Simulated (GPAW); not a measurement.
## ZrS2 (1T monolayer): sheet polarisability

What do local fields do to the response of ZrS2 (1T monolayer)?

Calculated with GPAW 26.7.0; LDA and many-body steps on it, plane waves.

## 1. The starting structure

The cell holds 3 atoms: 1 Zr and 2 S. Cell: a = 3.596 Å, b = 3.596 Å, c = 14.300 Å, α = 90.0°, β = 90.0°, γ = 120.0°. Vacuum lies along c.

Coordinates:

```
Zr S
1.0
     3.59575    0.00000    0.00000
    -1.79788    3.11401    0.00000
     0.00000    0.00000   14.30000
Zr S
1 2
Direct
  0.00000 0.00000 0.50000
  0.33333 0.66667 0.60070
  0.66667 0.33333 0.39930
```

The structure was relaxed with LDA. The runs that relaxed it are not among those shown.

## 2. Empty states on the mesh, 12×12×1 mesh, 76 bands

This step: GPAW 26.7.0; DFT, LDA, plane waves, PAW.

The sums over transitions need many empty states on a uniform mesh; this step solves for them.

run.py

```python
import json
import numpy as np
from gpaw.mpi import world
from gpaw import GPAW

calc = GPAW('gs.gpw').fixed_density(kpts={'size': (12, 12, 1), 'gamma': True},
    nbands=88,
    convergence={'bands': 76},
    txt='nscf.txt')
calc.write('full.gpw', mode='all')
res = {}
kpts = calc.get_ibz_k_points()
res['kpts'] = kpts
res['eigenvalues'] = [calc.get_eigenvalues(kpt=k) for k in range(len(kpts))]
res['n_electrons'] = calc.get_number_of_electrons()

if world.rank == 0:
    with open('result.json', 'w') as f:
        json.dump(res, f, default=lambda x: x.tolist())
```

The run is started by

```console
$ mpirun -n 4 gpaw python run.py
```

Numbers of over 12 decimals in the logs are rounded to 6 here.

Output:

```text
Diagonalizing LCAO Hamiltonian
Converting LCAO to pw mode
convergence criteria:
- Maximum integral of absolute [eigenst]ate change: 4e-08 eV^2 / valence electron
maximum number of iterations: 100

SCF iterations
|iter     |     time |      energy | eigst |  dens |
|iter:   1|  |             | +3.82 |       |
|iter:   2|  |             | +2.56 |       |
|iter:   3|  |             | +1.52 |       |
[...]
|iter:  12|  |             | -6.71 |       |
|iter:  13|  |             | -7.17 |       |
|iter:  14|  |             | -7.71c|       |
SCF steps: 14
  __  _  _
 | _ |_)|_||  |
 |__||  | ||/\| - 26.7.0

Input parameters:
  mode=PW(ecut=450.000000),
  convergence={'bands': 76},
  gpts=array([18, 18, 70]),
  kpts=MonkhorstPack(size=(12, 12, 1), gamma=True),
  maxiter=100,
  nbands=88,
  occupations=Occupations(name='fermi-dirac', width=0.001, fixmagmom=False),
  parallel={},
  xc=XC(name='LDA')
# Writing to full.gpw (mode='all')
  [... matrices ...]

timing:  # [seconds]
  Total: 0.054  # ━━━━━━━━━━━━━━━━━━━━━━━━━━━━━━━━━━━━━━━━━━━━━━━━━━━━━━━━━━━
```

It took 40 s on 4 MPI ranks of Arm Neoverse V1, shared host; peak memory 0.89 GiB.

This step gave:

```yaml
gap: 0.9490 eV
k_of_the_valence_top: 0, 0, 0
k_of_the_conduction_bottom: 0.5, 0.5, 0
least_direct_gap: 1.562 eV
k_points_computed: 19
lowest_point_of_the_top_converged_band_above_the_valence_top: 29.33 eV
```

On this mesh the gap is 0.949 eV.

## 3. RPA response

The response function is computed on a frequency grid, with local fields up to the given cutoff.

This step: linear response, RPA, on LDA, plane waves, PAW.

run.py

```python
import json
import numpy as np
from gpaw.mpi import world
from gpaw.response.df import DielectricFunction

df = DielectricFunction('full.gpw',
    ecut=50,
    nbands=76,
    eta=0.2,
    frequencies={'type': 'nonlinear', 'domega0': 0.05, 'omega2': 10.0},
    intraband=False,
    truncation='2D',
    txt='df.txt')
res = {'optical': {}, 'eels': []}
for d in 'x':
    y0, y = df.get_polarizability(direction=d, xc='RPA', filename=None)
    res['optical'][d] = [y0.real, y0.imag, y.real, y.imag]
res['w'] = df.get_frequencies()
for q_c in [[0.0833333333, 0, 0], [0.25, 0, 0], [0.5, 0, 0], [0.75, 0, 0], [1.25, 0, 0]]:
    res['eels'].append(df.get_eels_spectrum(q_c=q_c, xc='RPA', filename=None))

if world.rank == 0:
    with open('result.json', 'w') as f:
        json.dump(res, f, default=lambda x: x.tolist())
```

The run is started by

```console
$ mpirun -n 4 gpaw python run.py
```

Output:

```text
Using integrator: PointIntegrator
NonLinearFrequencyDescriptor(from 0.000 to 81.024 eV, 373 points)
Nonperiodic BCs:  [False False  True]
Using integrator: PointIntegrator
NonLinearFrequencyDescriptor(from 0.000 to 81.024 eV, 373 points)
Nonperiodic BCs:  [False False  True]

Calculating chi0 body with:
    Ground state adapter containing:
    Number of spins: 1
    Number of kpoints: 144
    Number of irreducible kpoints: 19
    Number of completely occupied states: 12
    Number of partially occupied states: 12
    Occupied states memory: 4.15283203125 M / cpu

    Linear response parametrization:
    q_c: [0.0, 0.0, 0.0]
    Number of frequency points: 373
    Planewave cutoff: 50.0
    Number of bands: 76
    Number of planewaves: 125
    Broadening (eta): 0.2
    comm.size: 4
    kncomm.size: 4
    blockcomm.size: 1

    Memory estimate of potentially large arrays:
        chi0_wGG: 88.930130 M / cpu
Integrating chi0 body.

Symmetries of q_c:
    Direct symmetries (Uq -> q): 12
    Indirect symmetries (TUq -> q): 0
In total 12 allowed symmetries.

  [... matrices ...]
19 groups of equivalent kpoints. 86.805556% reduction.

Integral kind: spectral function

Calculating chi0 optical extensions with:
    Ground state adapter containing:
    Number of spins: 1
    Number of kpoints: 144
    Number of irreducible kpoints: 19
    Number of completely occupied states: 12
    Number of partially occupied states: 12
    Occupied states memory: 4.15283203125 M / cpu

    Linear response parametrization:
    Number of frequency points: 373
    Planewave cutoff: 50.0
    Number of bands: 76
    Number of planewaves: 125
    Broadening (eta): 0.2
Integrating chi0 head and wings.

Symmetries of q_c:
    Direct symmetries (Uq -> q): 12
    Indirect symmetries (TUq -> q): 0
In total 12 allowed symmetries.

  [... matrices ...]
19 groups of equivalent kpoints. 86.805556% reduction.

Integral kind: spectral function wings

Calculating chi0 body with:
    Ground state adapter containing:
    Number of spins: 1
    Number of kpoints: 144
    Number of irreducible kpoints: 19
    Number of completely occupied states: 12
    Number of partially occupied states: 12
    Occupied states memory: 4.15283203125 M / cpu

    Linear response parametrization:
    q_c: [0.0833333333, 0.0, 0.0]
    Number of frequency points: 373
    Planewave cutoff: 50.0
    Number of bands: 76
    Number of planewaves: 121
    Broadening (eta): 0.2
    comm.size: 4
    kncomm.size: 4
    blockcomm.size: 1

    Memory estimate of potentially large arrays:
        chi0_wGG: 83.329666 M / cpu
Integrating chi0 body.

Symmetries of q_c:
    Direct symmetries (Uq -> q): 2
    Indirect symmetries (TUq -> q): 0
In total 2 allowed symmetries.

  [... matrices ...]
78 groups of equivalent kpoints. 45.833333% reduction.

Integral kind: spectral function

[... 4 further calls ...]
```

It took 48 s on 4 MPI ranks; peak memory 1.9 GiB; 3.2 min of CPU time.

This step gave:

```yaml
static_polarisability_of_the_sheet_a: 4.894
the_same_without_local_fields: 5.404
```

The static value is 4.89.

The Im polarisability of the sheet has structure finer than the step of the table below, so its rows give means over 2 eV, whole bins alone (the curve runs from 0 to 39.8 eV). Peaks (eV: height): xx, no local fields 2.2: 7.97, 5.6: 4.82; xx, local fields 2.2: 7.05, 6.0: 4.45.

RPA, broadening 0.2 eV. Table of Im polarisability of the sheet by photon energy; means over each step:

| photon energy (eV) | xx, no local fields (Å) | xx, local fields (Å) |
| --- | --- | --- |
| 2 | 4.44 | 3.98 |
| 4 | 2.45 | 2.33 |
| 6 | 4.16 | 3.89 |
| 8 | 1.78 | 1.71 |
| 10 | 1.57 | 1.32 |
| 12 | 1.12 | 0.696 |
| 14 | 0.863 | 0.696 |
| 16 | 0.366 | 0.468 |
| 18 | 0.179 | 0.322 |
| 20 | 0.104 | 0.252 |
| 22 | 0.0659 | 0.163 |
| 24 | 0.0503 | 0.101 |
| 26 | 0.0413 | 0.0870 |
| 28 | 0.219 | 0.0851 |
| 30 | 0.453 | 0.102 |
| 32 | 0.233 | 0.135 |
| 34 | 0.0844 | 0.101 |
| 36 | 0.0537 | 0.118 |
| 38 | 0.0571 | 0.0846 |

## 4. RPA response, local-field cutoff (12×12×1 mesh, 76 bands, screening to 15 eV, broadening 0.2 eV)

run.py, as its differences from that of step 3:

```diff
@@ -6,3 +6,3 @@
 df = DielectricFunction('full.gpw',
-    ecut=50,
+    ecut=15,
     nbands=76,
@@ -18,3 +18,3 @@
 res['w'] = df.get_frequencies()
-for q_c in [[0.0833333333, 0, 0], [0.25, 0, 0], [0.5, 0, 0], [0.75, 0, 0], [1.25, 0, 0]]:
+for q_c in [[0.5, 0, 0]]:
     res['eels'].append(df.get_eels_spectrum(q_c=q_c, xc='RPA', filename=None))
```

The run is started by

```console
$ mpirun -n 4 gpaw python run.py
```

Output:

```text
Using integrator: PointIntegrator
NonLinearFrequencyDescriptor(from 0.000 to 81.024 eV, 373 points)
Nonperiodic BCs:  [False False  True]
Using integrator: PointIntegrator
NonLinearFrequencyDescriptor(from 0.000 to 81.024 eV, 373 points)
Nonperiodic BCs:  [False False  True]

Calculating chi0 body with:
    Ground state adapter containing:
    Number of spins: 1
    Number of kpoints: 144
    Number of irreducible kpoints: 19
    Number of completely occupied states: 12
    Number of partially occupied states: 12
    Occupied states memory: 4.15283203125 M / cpu

    Linear response parametrization:
    q_c: [0.0, 0.0, 0.0]
    Number of frequency points: 373
    Planewave cutoff: 15.0
    Number of bands: 76
    Number of planewaves: 9
    Broadening (eta): 0.2
    comm.size: 4
    kncomm.size: 4
    blockcomm.size: 1

    Memory estimate of potentially large arrays:
        chi0_wGG: 0.461014 M / cpu
Integrating chi0 body.

Symmetries of q_c:
    Direct symmetries (Uq -> q): 12
    Indirect symmetries (TUq -> q): 0
In total 12 allowed symmetries.

  [... matrices ...]
19 groups of equivalent kpoints. 86.805556% reduction.

Integral kind: spectral function

Calculating chi0 optical extensions with:
    Ground state adapter containing:
    Number of spins: 1
    Number of kpoints: 144
    Number of irreducible kpoints: 19
    Number of completely occupied states: 12
    Number of partially occupied states: 12
    Occupied states memory: 4.15283203125 M / cpu

    Linear response parametrization:
    Number of frequency points: 373
    Planewave cutoff: 15.0
    Number of bands: 76
    Number of planewaves: 9
    Broadening (eta): 0.2
Integrating chi0 head and wings.

Symmetries of q_c:
    Direct symmetries (Uq -> q): 12
    Indirect symmetries (TUq -> q): 0
In total 12 allowed symmetries.

  [... matrices ...]
19 groups of equivalent kpoints. 86.805556% reduction.

Integral kind: spectral function wings

Calculating chi0 body with:
    Ground state adapter containing:
    Number of spins: 1
    Number of kpoints: 144
    Number of irreducible kpoints: 19
    Number of completely occupied states: 12
    Number of partially occupied states: 12
    Occupied states memory: 4.15283203125 M / cpu

    Linear response parametrization:
    q_c: [0.5, 0.0, 0.0]
    Number of frequency points: 373
    Planewave cutoff: 15.0
    Number of bands: 76
    Number of planewaves: 24
    Broadening (eta): 0.2
    comm.size: 4
    kncomm.size: 4
    blockcomm.size: 1

    Memory estimate of potentially large arrays:
        chi0_wGG: 3.2783203125 M / cpu
Integrating chi0 body.

Symmetries of q_c:
    Direct symmetries (Uq -> q): 4
    Indirect symmetries (TUq -> q): 0
In total 4 allowed symmetries.

  [... matrices ...]
43 groups of equivalent kpoints. 70.138889% reduction.

Integral kind: spectral function
```

It took 11 s on 4 MPI ranks; peak memory 1.1 GiB.

Numbers from this step:

```yaml
static_polarisability_of_the_sheet_a: 5.404
the_same_without_local_fields: 5.404
```

The static value is 5.40.

## 5. RPA response, fewer bands (12×12×1 mesh, 17 bands, screening to 50 eV, broadening 0.2 eV)

run.py, as its differences from that of step 4:

```diff
@@ -6,4 +6,4 @@
 df = DielectricFunction('full.gpw',
-    ecut=15,
-    nbands=76,
+    ecut=50,
+    nbands=17,
     eta=0.2,
@@ -18,3 +18,3 @@
 res['w'] = df.get_frequencies()
-for q_c in [[0.5, 0, 0]]:
+for q_c in []:
     res['eels'].append(df.get_eels_spectrum(q_c=q_c, xc='RPA', filename=None))
```

The run is started by

```console
$ mpirun -n 4 gpaw python run.py
```

Output:

```text
Using integrator: PointIntegrator
NonLinearFrequencyDescriptor(from 0.000 to 55.241 eV, 337 points)
Nonperiodic BCs:  [False False  True]
Using integrator: PointIntegrator
NonLinearFrequencyDescriptor(from 0.000 to 55.241 eV, 337 points)
Nonperiodic BCs:  [False False  True]

Calculating chi0 body with:
    Ground state adapter containing:
    Number of spins: 1
    Number of kpoints: 144
    Number of irreducible kpoints: 19
    Number of completely occupied states: 12
    Number of partially occupied states: 12
    Occupied states memory: 4.15283203125 M / cpu

    Linear response parametrization:
    q_c: [0.0, 0.0, 0.0]
    Number of frequency points: 337
    Planewave cutoff: 50.0
    Number of bands: 17
    Number of planewaves: 125
    Broadening (eta): 0.2
    comm.size: 4
    kncomm.size: 4
    blockcomm.size: 1

    Memory estimate of potentially large arrays:
        chi0_wGG: 80.347061 M / cpu
Integrating chi0 body.

Symmetries of q_c:
    Direct symmetries (Uq -> q): 12
    Indirect symmetries (TUq -> q): 0
In total 12 allowed symmetries.

  [... matrices ...]
19 groups of equivalent kpoints. 86.805556% reduction.

Integral kind: spectral function

Calculating chi0 optical extensions with:
    Ground state adapter containing:
    Number of spins: 1
    Number of kpoints: 144
    Number of irreducible kpoints: 19
    Number of completely occupied states: 12
    Number of partially occupied states: 12
    Occupied states memory: 4.15283203125 M / cpu

    Linear response parametrization:
    Number of frequency points: 337
    Planewave cutoff: 50.0
    Number of bands: 17
    Number of planewaves: 125
    Broadening (eta): 0.2
Integrating chi0 head and wings.

Symmetries of q_c:
    Direct symmetries (Uq -> q): 12
    Indirect symmetries (TUq -> q): 0
In total 12 allowed symmetries.

  [... matrices ...]
19 groups of equivalent kpoints. 86.805556% reduction.

Integral kind: spectral function wings
```

The job ended after 5.1 s (4 MPI ranks; peak memory 1.3 GiB; 20 s of CPU time).

Numbers from this step:

```yaml
static_polarisability_of_the_sheet_a: 4.502
the_same_without_local_fields: 4.861
```

## 6. RPA response, scissors (12×12×1 mesh, 76 bands, screening to 50 eV, broadening 0.2 eV)

run.py, as its differences from that of step 5:

```diff
@@ -7,3 +7,3 @@
     ecut=50,
-    nbands=17,
+    nbands=76,
     eta=0.2,
@@ -12,2 +12,3 @@
     truncation='2D',
+    eshift=1.0,
     txt='df.txt')
```

The run is started by

```console
$ mpirun -n 4 gpaw python run.py
```

Output:

```text
Using integrator: PointIntegrator
NonLinearFrequencyDescriptor(from 0.000 to 81.024 eV, 373 points)
Nonperiodic BCs:  [False False  True]
Using integrator: PointIntegrator
NonLinearFrequencyDescriptor(from 0.000 to 81.024 eV, 373 points)
Nonperiodic BCs:  [False False  True]

Calculating chi0 body with:
    Ground state adapter containing:
    Number of spins: 1
    Number of kpoints: 144
    Number of irreducible kpoints: 19
    Number of completely occupied states: 12
    Number of partially occupied states: 12
    Occupied states memory: 4.15283203125 M / cpu

[...]
Number of spins: 1
    Number of kpoints: 144
    Number of irreducible kpoints: 19
    Number of completely occupied states: 12
    Number of partially occupied states: 12
    Occupied states memory: 4.15283203125 M / cpu

    Linear response parametrization:
    Number of frequency points: 373
    Planewave cutoff: 50.0
    Number of bands: 76
    Number of planewaves: 125
    Broadening (eta): 0.2
Integrating chi0 head and wings.

Symmetries of q_c:
    Direct symmetries (Uq -> q): 12
    Indirect symmetries (TUq -> q): 0
In total 12 allowed symmetries.

  [... matrices ...]
19 groups of equivalent kpoints. 86.805556% reduction.

Integral kind: spectral function wings
```

Elapsed: 8.8 s, on 4 MPI ranks; peak memory 1.8 GiB.

Numbers from this step:

```
static polarisability of the sheet (Å) : 3.771
the same without local fields          : 4.120
```

The static value is 3.77.

## 7. RPA response, unknown integration mode (12×12×1 mesh, 76 bands, screening to 30 eV, broadening 0.2 eV)

run.py, as its differences from that of step 6:

```diff
@@ -6,3 +6,3 @@
 df = DielectricFunction('full.gpw',
-    ecut=50,
+    ecut=30,
     nbands=76,
@@ -12,3 +12,3 @@
     truncation='2D',
-    eshift=1.0,
+    integrationmode='gaussian',
     txt='df.txt')
```

The run is started by

```console
$ mpirun -n 4 gpaw python run.py
```

Output:

```text

--- the script ended with ---
ValueError: Integration mode "gaussian" not implemented.
```

Elapsed: 12 s, on 4 MPI ranks; peak memory 0.6 GiB.

The run stopped with an error after 12 s.

The program's words: ValueError: Integration mode "gaussian" not implemented.

The fault put into this input: unknown integration mode.

## 8. The runs together

Times are wall times on 4 MPI ranks of Arm Neoverse V1, shared host, good to a factor of about two.

The polarisability of a sheet is α = (ε − 1) L / 4π, with L the height of the cell, and does not depend on L.

```
                                                                                             run  static polarisability (Å)  without local fields   time
                                                                                    RPA response                       4.89                  5.40   48 s
RPA response, local-field cutoff (12×12×1 mesh, 76 bands, screening to 15 eV, broadening 0.2 eV)                       5.40                  5.40   11 s
       RPA response, fewer bands (12×12×1 mesh, 17 bands, screening to 50 eV, broadening 0.2 eV)                       4.50                  4.86  5.1 s
          RPA response, scissors (12×12×1 mesh, 76 bands, screening to 50 eV, broadening 0.2 eV)                       3.77                  4.12  8.8 s
```

## 9. Outcome

| Property | Result |
| --- | --- |
| RPA response | static polarisability (Å) 4.89 |
| RPA response, local-field cutoff (12×12×1 mesh, 76 bands, screening to 15 eV, broadening 0.2 eV) | static polarisability (Å) 5.40 |
| RPA response, fewer bands (12×12×1 mesh, 17 bands, screening to 50 eV, broadening 0.2 eV) | static polarisability (Å) 4.50 |
| RPA response, scissors (12×12×1 mesh, 76 bands, screening to 50 eV, broadening 0.2 eV) | static polarisability (Å) 3.77 |

In the optical limit the electronic static polarisability (Å) is 4.89, against 5.40 without local fields. RPA response, local-field cutoff (12×12×1 mesh, 76 bands, screening to 15 eV, broadening 0.2 eV): static polarisability (Å) = 5.40. RPA response, fewer bands (12×12×1 mesh, 17 bands, screening to 50 eV, broadening 0.2 eV): static polarisability (Å) = 4.50. RPA response, scissors (12×12×1 mesh, 76 bands, screening to 50 eV, broadening 0.2 eV): static polarisability (Å) = 3.77. ε(0) converges slowly with a Γ-centred mesh, and this one is not shown settled. Unless a shift is named, the levels are those of the density functional, and only a kernel with a long-range part can bind an exciton.

[Paths, hosts, dates, memory and timing lines, banners, echoed tables and standing remarks are left out of the program output.]

[Logs are printed without paths, hosts, clocks, repeated set-up lines and the standing remarks that a program may print on its own settings, such as how far it seeks lower states.]

[Runs of the session that timed out or met a known fault of the program may be left out.]

[Hosts, paths, dates, database ids (printed as entryN), source tags and the programs' standing remarks are cut or masked in the printed files.]
